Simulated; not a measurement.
# Tc of Ta-Au-Au-Ta stack of (111) layers from its phonons

What Tc do the phonons of Ta-Au-Au-Ta stack of (111) layers give, and how does it depend on μ*? The cell shown first is a relaxed one, from steps not shown here.

Calculated with an electronic-structure code; DFT LDA, scalar-relativistic, plane waves, PAW; PAW set soft_1.

## 1. The cell after earlier relaxation steps

The cell holds 4 atoms: 2 Ta and 2 Au. Its edges and angles: a = 2.817 Å, b = 2.817 Å, c = 37.934 Å, α = 90.0°, β = 90.0°, γ = 120.0°. Vacuum lies along c.

## 2. Coupling and resistivity: q 3×3×1, k 9×9×1, scattering 18×18×1

The run that gives the couplings also evaluates McMillan's and Allen and Dynes's formulas and, where asked, the Eliashberg equations, over a range of μ*.

Contents of input.yaml:

```yaml
crystal:
  lattice:
    - [2.817071638, 0.0, 0.0]
    - [-1.408535819, 2.4396556028, 0.0]
    - [0.0, 0.0, 37.9335366104]
  atoms:
    - { symbol: Ta, position: [0.0, 0.0, 0.1449549804] }
    - { symbol: Au, position: [0.3333333333, 0.6666666667, 0.2057671445] }
    - { symbol: Au, position: [0.6666666667, 0.3333333333, 0.2705071925] }
    - { symbol: Ta, position: [0.0, 0.0, 0.3313193566] }
  periodic: [true, true, false]
kpoints:
  mp_grid: { grid: [9, 9, 1] }
hamiltonian:
  xc: lda
  pseudopotentials: { kind: paw, paw: { folder: soft_1 }, xc_functional: pbe }
scf:
  occupations: { method: methfessel_paxton, width: 0.2 }
output:
  eigenvalues: true
phonons:
  method: dfpt
  qmesh: [3, 3, 1]
  temperatures: { t_max: 1000, t_step: 50 }
  qpath:
    path:
      - [0.0, 0.0, 0.0]
      - [0.5, 0.0, 0.0]
      - [0.33333333, 0.33333333, 0.0]
      - [0.0, 0.0, 0.0]
    npoints: 10
  electrical_resistivity:
    mesh: [18, 18, 1]
    temperatures: [20.0, 50.0, 77.0, 100.0, 150.0, 200.0, 300.0, 400.0, 600.0, 800.0]
  superconductivity: { mesh: [18, 18, 1] }
```

Command:

```bash
$ dft run input.yaml --threads 4 --pin off --max-ram 12288MiB --backend cpu --events-out ev --progress --plain --runs-dir out
```

Numbers of over 12 decimals in the logs are rounded to 6 here.

Log:

```text
Warning: crystal.symmetry: narrowed to the stabiliser of the run's FFT grids — unitary ops 12 → 6. A phonons.method: dfpt run fills in the rows of the dynamical matrix that it does not solve by its symmetry operations, which is exact only for operations that map its FFT grids onto themselves: filled in by any other, the frequencies could depend on the order in which like atoms are typed, or, by more than the grids' own error, on where the crystal sits among the grids' points. Excluded: 6 operations. The run can therefore solve more perturbations, solve them on more k-points, or both, and cost more. [rest of the remark cut]
Engine: dft, aarch64-unknown-linux-gnu
Pseudopotentials: kind: paw
Pseudopotential: Ta, paw, valence charge 13, recommended cutoff 420 eV (normal), soft_1/Ta.paw
Pseudopotential: Au, paw, valence charge 19, recommended cutoff 420 eV (normal), soft_1/Au.paw
Functional definition: SPW92
  exchange = slater_x
  correlation = pw_c
Crystal: 4 atoms, lattice volume = 260.705 Å³
Basis set: ecut = 420 eV, 5155 PW (Γ), exchange–correlation on 40×40×512 points (8 copies of the dense FFT grid, shifted against one another)
Bands: 39, of which v1, the nominal top of the filled ones, is band 32 counted from 1 (31 counted from 0)
Symmetry: 12 space group operations
k-points: 12 of 81 (irreducible under 6 space group operations, time reversal used)
Non-local potential: Ta, projectors of the file, l = 0: 3, l = 1: 2, l = 2: 2, l = 3: 1
Non-local potential: Au, projectors of the file, l = 0: 3, l = 1: 2, l = 2: 2, l = 3: 1
PAW form: soft (Blöchl's): semilocal exchange-correlation on the pseudo side does not see the compensation charge
PAW frozen core: Ta, regenerated for the run's functional, and the local potential with it (the file was generated under x = pbe(κ = 0.804, μ = 0.219515), c = pbe(β = 0.066725))
PAW frozen core: Au, regenerated for the run's functional, and the local potential with it (the file was generated under x = pbe(κ = 0.804, μ = 0.219515), c = pbe(β = 0.066725))
PAW one-centre angular grid: Ta, 590 points (default); XC on 64 Gauss nodes
PAW one-centre angular grid: Au, 590 points (default); XC on 64 Gauss nodes
Initial density: superposition of atomic densities (neutral atoms: chi_scale 0, normalization atom)
Initial wavefunctions: pseudopotential atomic-orbital guess
Functional: x = slater, c = lda
SCF iter   1: F=—  HF=-45102.481690 eV  |F-HF|=—  |Δ(HF+E_count)|=         —  Δρ=8.57e-2  dr2=1.06e2  ethr=3.10e-3  ⟨swp⟩=13.9  Hψ=3429  notcnv=0
preconditioner: auto → LDOS  [metal: Δε(μ)=0.025 eV  Ē_g=5.569 eV  σ=0.200 eV  W_gap=0.10  n_scr=26 (ndim 8)  ℏωp=13.0 eV  f_vac=0.690  D(μ)=6.34/eV (n_scr^D=24)  β→1.0]
SCF iter   2: F=—  HF=-45098.656386 eV  |F-HF|=—  |Δ(HF+E_count)|=    3.83e0  S|Δr|=    0.00e0  Δρ=3.56e-2  dr2=1.73e1  ethr=3.10e-3  ⟨swp⟩=3.5  Hψ=1332  notcnv=0  defer=12
SCF iter   3: F=—  HF=-45097.818458 eV  |F-HF|=—  |Δ(HF+E_count)|=   8.38e-1  S|Δr|=    0.00e0  Δρ=3.10e-2  dr2=5.78e0  ethr=3.10e-3  ⟨swp⟩=4.3  Hψ=1359  notcnv=0  defer=12
SCF iter   4: F=—  HF=-45096.849462 eV  |F-HF|=—  |Δ(HF+E_count)|=   9.69e-1  S|Δr|=    0.00e0  Δρ=7.21e-3  dr2=6.25e-1  ethr=3.10e-3  ⟨swp⟩=3.8  Hψ=1302  notcnv=0  defer=10
SCF iter   5: F=—  HF=-45096.785442 eV  |F-HF|=—  |Δ(HF+E_count)|=   6.40e-2  S|Δr|=    0.00e0  Δρ=2.86e-3  dr2=1.20e-1  ethr=9.76e-4  ⟨swp⟩=2.9  Hψ=852  notcnv=0  defer=10
SCF iter   6: F=—  HF=-45096.770731 eV  |F-HF|=—  |Δ(HF+E_count)|=   1.47e-2  S|Δr|=    0.00e0  Δρ=1.02e-3  dr2=2.10e-3  ethr=1.87e-4  ⟨swp⟩=3.3  Hψ=973  notcnv=0  defer=10
SCF iter   7: F=—  HF=-45096.771059 eV  |F-HF|=—  |Δ(HF+E_count)|=   3.28e-4  S|Δr|=    0.00e0  Δρ=3.91e-4  dr2=9.49e-4  ethr=3.28e-6  ⟨swp⟩=4.0  Hψ=1129  notcnv=0  defer=10
SCF iter   8: F=—  HF=-45096.771013 eV  |F-HF|=—  |Δ(HF+E_count)|=   4.63e-5  S|Δr|=    0.00e0  Δρ=1.55e-4  dr2=2.47e-4  ethr=1.48e-6  ⟨swp⟩=2.8  Hψ=644  notcnv=0  defer=10
SCF iter   9: F=—  HF=-45096.771024 eV  |F-HF|=—  |Δ(HF+E_count)|=   1.15e-5  S|Δr|=    0.00e0  Δρ=2.72e-5  dr2=6.97e-6  ethr=3.86e-7  ⟨swp⟩=2.9  Hψ=796  notcnv=0  defer=10
SCF iter  10: F=—  HF=-45096.771020 eV  |F-HF|=—  |Δ(HF+E_count)|=   4.06e-6  S|Δr|=    0.00e0  Δρ=8.62e-6  dr2=4.32e-7  ethr=1.09e-8  ⟨swp⟩=3.5  Hψ=1021  notcnv=0  defer=10
[...]
SCF 1 converged in 15 iterations: F = -45096.771281 eV  dr2 = 1.00e-12
  greatest PAW one-centre occupation: 1.001 electrons in one spin orbital (limit 2), on the Au atom at site 2 (counted from 0), in its partial waves of l = 0
phonons: the bands overlap, so this run is a metal and interpolates without the dipole-dipole term. If the crystal is really an insulator or semiconductor, its LO-TO splitting is missing
NSCF: frozen V_eff on 12 k-points
NSCF: frozen V_eff on 25 k-points
DFPT response loops at q = (0, 0, 0) (fractional): preconditioner auto → none (partly filled bands, converged f_vac=0.692); β = 0.50; Broyden in place of MSR1
NSCF: frozen V_eff on 90 k-points
DFPT response loops at q = (0, 0.333333, 0) (fractional): mixed as the last ones told, above
NSCF: frozen V_eff on 90 k-points
DFPT response loops at q = (0.333333, 0.333333, 0) (fractional): mixed as the last ones told, above
k-points: 12 of 81
[...]
SCF iter   6: F=—  HF=-45096.770731 eV  |F-HF|=—  |Δ(HF+E_count)|=   1.47e-2  S|Δr|=    0.00e0  Δρ=1.02e-3  dr2=2.10e-3  ethr=1.87e-4  ⟨swp⟩=3.3  Hψ=973  notcnv=0  defer=10
SCF iter   7: F=—  HF=-45096.771059 eV  |F-HF|=—  |Δ(HF+E_count)|=   3.28e-4  S|Δr|=    0.00e0  Δρ=3.91e-4  dr2=9.49e-4  ethr=3.28e-6  ⟨swp⟩=4.0  Hψ=1129  notcnv=0  defer=10
SCF iter   8: F=—  HF=-45096.771013 eV  |F-HF|=—  |Δ(HF+E_count)|=   4.63e-5  S|Δr|=    0.00e0  Δρ=1.55e-4  dr2=2.47e-4  ethr=1.48e-6  ⟨swp⟩=2.8  Hψ=644  notcnv=0  defer=10
SCF iter   9: F=—  HF=-45096.771024 eV  |F-HF|=—  |Δ(HF+E_count)|=   1.15e-5  S|Δr|=    0.00e0  Δρ=2.72e-5  dr2=6.97e-6  ethr=3.86e-7  ⟨swp⟩=2.9  Hψ=796  notcnv=0  defer=10
SCF iter  10: F=—  HF=-45096.771020 eV  |F-HF|=—  |Δ(HF+E_count)|=   4.06e-6  S|Δr|=    0.00e0  Δρ=8.62e-6  dr2=4.32e-7  ethr=1.09e-8  ⟨swp⟩=3.5  Hψ=1021  notcnv=0  defer=10
SCF iter  11: F=—  HF=-45096.771281 eV  |F-HF|=—  |Δ(HF+E_count)|=   2.60e-4  S|Δr|=    0.00e0  Δρ=3.20e-6  dr2=5.30e-8  ethr=6.74e-10  ⟨swp⟩=3.8  Hψ=1064  notcnv=0  defer=10
SCF iter  12: F=—  HF=-45096.771281 eV  |F-HF|=—  |Δ(HF+E_count)|=   1.14e-8  S|Δr|=    0.00e0  Δρ=9.59e-7  dr2=4.49e-9  ethr=8.28e-11  ⟨swp⟩=3.8  Hψ=1074  notcnv=0  defer=10
[...]
50.00      5.1393e0              no      5.1393e0      5.1393e0      0.0000e0        5.9377e0          4.9879e0
     77.00      1.0783e1              no      1.0783e1      1.0783e1      0.0000e0        1.1804e1          1.0404e1
    100.00      1.5518e1              no      1.5518e1      1.5518e1      0.0000e0        1.6752e1          1.4970e1
    150.00      2.5350e1              no      2.5350e1      2.5350e1      0.0000e0        2.7189e1          2.4465e1
    200.00      3.4848e1              no      3.4848e1      3.4848e1      0.0000e0        3.7420e1          3.3632e1
    300.00      5.3554e1              no      5.3554e1      5.3554e1      0.0000e0        5.7929e1          5.1676e1
    400.00      7.2195e1              no      7.2195e1      7.2195e1      0.0000e0        7.8768e1          6.9685e1
    600.00      1.0965e2              no      1.0965e2      1.0965e2      0.0000e0        1.2123e2          1.0596e2
    800.00      1.4779e2              no      1.4779e2      1.4779e2      0.0000e0        1.6457e2          1.4304e2
  sheet resistance at 20 K: 1.326 Ω
  mean free path at 20 K (of a tensor half of its trace): 546 nm by what each carries, 423 by the Fermi surface alone
  sheet resistance at 50 K: 13.55 Ω
  mean free path at 50 K (of a tensor half of its trace): 49.5 nm by what each carries, 41.4 by the Fermi surface alone
  Hall coefficient in a weak field at 50 K (along the normal): 2.380e-10 m³/C (as a tensor it moves by 23.1 % between the two finest meshes); by each state's relaxation time: 2.515e-10 m³/C; by a constant relaxation time: 1.182e-10 m³/C
  sheet resistance at 77 K: 28.43 Ω
  mean free path at 77 K (of a tensor half of its trace): 23.0 nm by what each carries, 19.7 by the Fermi surface alone
  Hall coefficient in a weak field at 77 K (along the normal): 2.614e-10 m³/C (as a tensor it moves by 18.5 % between the two finest meshes); by each state's relaxation time: 2.703e-10 m³/C; by a constant relaxation time: 1.172e-10 m³/C
  sheet resistance at 100 K: 40.91 Ω
  mean free path at 100 K (of a tensor half of its trace): 15.9 nm by what each carries, 13.7 by the Fermi surface alone
  Hall coefficient in a weak field at 100 K (along the normal): 2.680e-10 m³/C (as a tensor it moves by 17.0 % between the two finest meshes); by each state's relaxation time: 2.750e-10 m³/C; by a constant relaxation time: 1.163e-10 m³/C
  sheet resistance at 150 K: 66.83 Ω
  mean free path at 150 K (of a tensor half of its trace): 9.75 nm by what each carries, 8.39 by the Fermi surface alone
  Hall coefficient in a weak field at 150 K (along the normal): 2.726e-10 m³/C (as a tensor it moves by 16.8 % between the two finest meshes); by each state's relaxation time: 2.784e-10 m³/C; by a constant relaxation time: 1.151e-10 m³/C
  sheet resistance at 200 K: 91.87 Ω
  mean free path at 200 K (of a tensor half of its trace): 7.14 nm by what each carries, 6.10 by the Fermi surface alone
  Hall coefficient in a weak field at 200 K (along the normal): 2.737e-10 m³/C (as a tensor it moves by 18.4 % between the two finest meshes); by each state's relaxation time: 2.794e-10 m³/C; by a constant relaxation time: 1.150e-10 m³/C
  sheet resistance at 300 K: 141.2 Ω
  mean free path at 300 K (of a tensor half of its trace): 4.73 nm by what each carries, 3.97 by the Fermi surface alone
  Hall coefficient in a weak field at 300 K (along the normal): 2.745e-10 m³/C (as a tensor it moves by 22.5 % between the two finest meshes); by each state's relaxation time: 2.801e-10 m³/C; by a constant relaxation time: 1.175e-10 m³/C
  sheet resistance at 400 K: 190.3 Ω
  mean free path at 400 K (of a tensor half of its trace): 3.57 nm by what each carries, 2.95 by the Fermi surface alone
  Hall coefficient in a weak field at 400 K (along the normal): 2.762e-10 m³/C (as a tensor it moves by 26.2 % between the two finest meshes); by each state's relaxation time: 2.813e-10 m³/C; by a constant relaxation time: 1.225e-10 m³/C
  sheet resistance at 600 K: 289.1 Ω
  mean free path at 600 K (of a tensor half of its trace): 2.41 nm by what each carries, 1.94 by the Fermi surface alone
  Hall coefficient in a weak field at 600 K (along the normal): 2.816e-10 m³/C (as a tensor it moves by 30.6 % between the two finest meshes); by each state's relaxation time: 2.858e-10 m³/C; by a constant relaxation time: 1.370e-10 m³/C
  sheet resistance at 800 K: 389.6 Ω
  mean free path at 800 K (of a tensor half of its trace): 1.80 nm by what each carries, 1.44 by the Fermi surface alone
  Hall coefficient in a weak field at 800 K (along the normal): 2.882e-10 m³/C (as a tensor it moves by 31.2 % between the two finest meshes); by each state's relaxation time: 2.918e-10 m³/C; by a constant relaxation time: 1.540e-10 m³/C
  the resistivity times a path that all electrons share, by the Fermi surface of the deck's mesh alone (half of the trace): 2.127e-15 Ω·m²
  not converged in the mesh (λ; λ_tr; the resistivity at 20 K by 8.26 %; the resistivity at 50 K by 10.19 %; the resistivity at 77 K by 10.01 %; the resistivity at 100 K by 9.95 %; the resistivity at 150 K by 10.21 %; the resistivity at 200 K by 10.78 %; the resistivity at 300 K by 12.00 %; the resistivity at 400 K by 12.79 %; the resistivity at 600 K by 13.12 %; the resistivity at 800 K by 12.61 %): between neighbou [...]
  vibrations of 9 cells: unjudged by the run; compare a larger repeat
  the changes of the potential over all sites missed a rigid shift's by 0.37 % (the site terms' by 0.01 %)
--- Superconductivity: potentials and phonons of a 3×3×1 supercell ---
           mesh         λ    ħω_log (meV)  μ* declared at (meV)
        18×18×1    0.5304           9.601               12.014
          9×9×1    0.5583           9.825               12.090
  λ by the species' shares of the modes' patterns: Ta 0.2971, Au 0.2333
  with the Fermi level up to 21.0 meV (the hardest mode) off, states and modes as they are: density of states 1.6331 to 1.8405 /eV of one spin and cell, λ 0.5073 to 0.5476
  transition temperature on the deck's mesh (K), isotropic and anisotropic, restricted to the Fermi surface (FSR) and over the full bandwidth (FBW), and the last with the density of states resolved in a narrower window:
        μ*   McMillan   Allen–Dynes      iso. FSR      iso. FBW    aniso. FSR    aniso. FBW  narrow window
      0.08      2.177         2.238         2.028         2.028         3.111         3.109          3.109
      0.10      1.694         1.737         1.520         1.521         2.571         2.571          2.571
      0.12      1.272         1.301         1.099         1.099         2.102         2.103          2.103
      0.13      1.084         1.108         0.920         0.920         1.894         1.895          1.895
      0.14      0.913         0.933         0.761         0.761         1.702         1.704          1.703
      0.16      0.620         0.633         0.500         0.500         1.365         1.367          1.367
      0.20      0.227         0.231         0.175         0.175         0.859         0.860          0.861
  isotope coefficients −∂ln Tc/∂ln M under μ* = 0.13, the force constants as they are, of the isotropic transitions restricted to the Fermi surface and over the full bandwidth: Ta 0.256 and 0.256, Au 0.088 and 0.088
  gaps at the Fermi level over the full bandwidth under μ* = 0.1, 0.643 K: 0.066 to 0.567 meV
  gaps at the Fermi level over the full bandwidth under μ* = 0.13, 0.474 K: 0.025 to 0.423 meV
  gaps at the Fermi level over the full bandwidth under μ* = 0.16, 0.342 K: -0.000 to 0.309 meV
  not converged in the mesh (λ): between neighbouring meshes, the two finest first, λ moves by 5.26 % and the anisotropic transition temperature over the full bandwidth at μ* = 0.13 by 1.92 %; converged means that the two finest part by at most 2.00 % and 5.00 %
  vibrations of 9 cells: unjudged by the run; compare a larger repeat
  the changes of the potential over all sites missed a rigid shift's by 0.37 % (the site terms' by 0.01 %)
[key lines of the parts left out:]
SCF converged after 15 iterations
Free energy (F): -45096.771281 eV
Fermi energy:    -5.676838 eV
```

The job ended after 8.4 min (4 threads of Arm Neoverse V1, shared host; peak memory 3.2 GiB).

This step gave:

| Property | Result |
| --- | --- |
| metallic on mesh | yes |
| gap on the k-mesh | 0 eV |
| zero-point energy | 0.07844 eV/cell |
| share of imaginary modes in the plain interpolation between solved wavevectors | 0 |
| highest frequency, solved or plainly interpolated | 169.3 cm⁻¹ |
| cell height | 37.93 Å |
| sheet resistance 300K | 141.2 Ω/square, mean in the plane |
| resistivity at 300 K | 53.55 μΩ cm, mean of the axes, of the whole cell with its vacuum |
| coupling constant λ | 0.5304 |
| density of states at the Fermi level | 1.753 states/eV a spin and cell |
| log mean phonon energy ħω_log | 9.601 meV |
| transport coupling constant λ_tr | 0.6731, 0.6731, 0 (xx, yy, zz) |
| Drude plasma energy | 3.745, 3.745, 0 eV (xx, yy, zz), of the whole cell with its vacuum |
| second-moment phonon energy ħω₂ | 12.01 meV |

Transition temperatures:

```csv
μ*,McMillan Tc (K),Allen–Dynes Tc (K),isotropic Fermi-surface Tc (K),isotropic full bandwidth Tc (K),anisotropic Fermi-surface Tc (K),anisotropic full bandwidth Tc (K),anisotropic narrow window Tc (K)
0.08,2.18,2.24,2.03,2.03,3.11,3.11,3.11
0.1,1.69,1.74,1.52,1.52,2.57,2.57,2.57
0.12,1.27,1.3,1.1,1.1,2.1,2.1,2.1
0.13,1.08,1.11,0.92,0.92,1.89,1.9,1.89
0.14,0.913,0.933,0.761,0.761,1.7,1.7,1.7
0.16,0.62,0.633,0.5,0.5,1.36,1.37,1.37
0.2,0.227,0.231,0.175,0.175,0.859,0.86,0.861
```

(Continued in part 2 of 2.)

[Logs are printed without paths, hosts, clocks, repeated set-up lines and the standing remarks that a program may print on its own settings, such as how far it seeks lower states.]

[Hosts, paths, dates, database ids (printed as entryN), source tags and the programs' standing remarks are cut or masked in the printed files.]
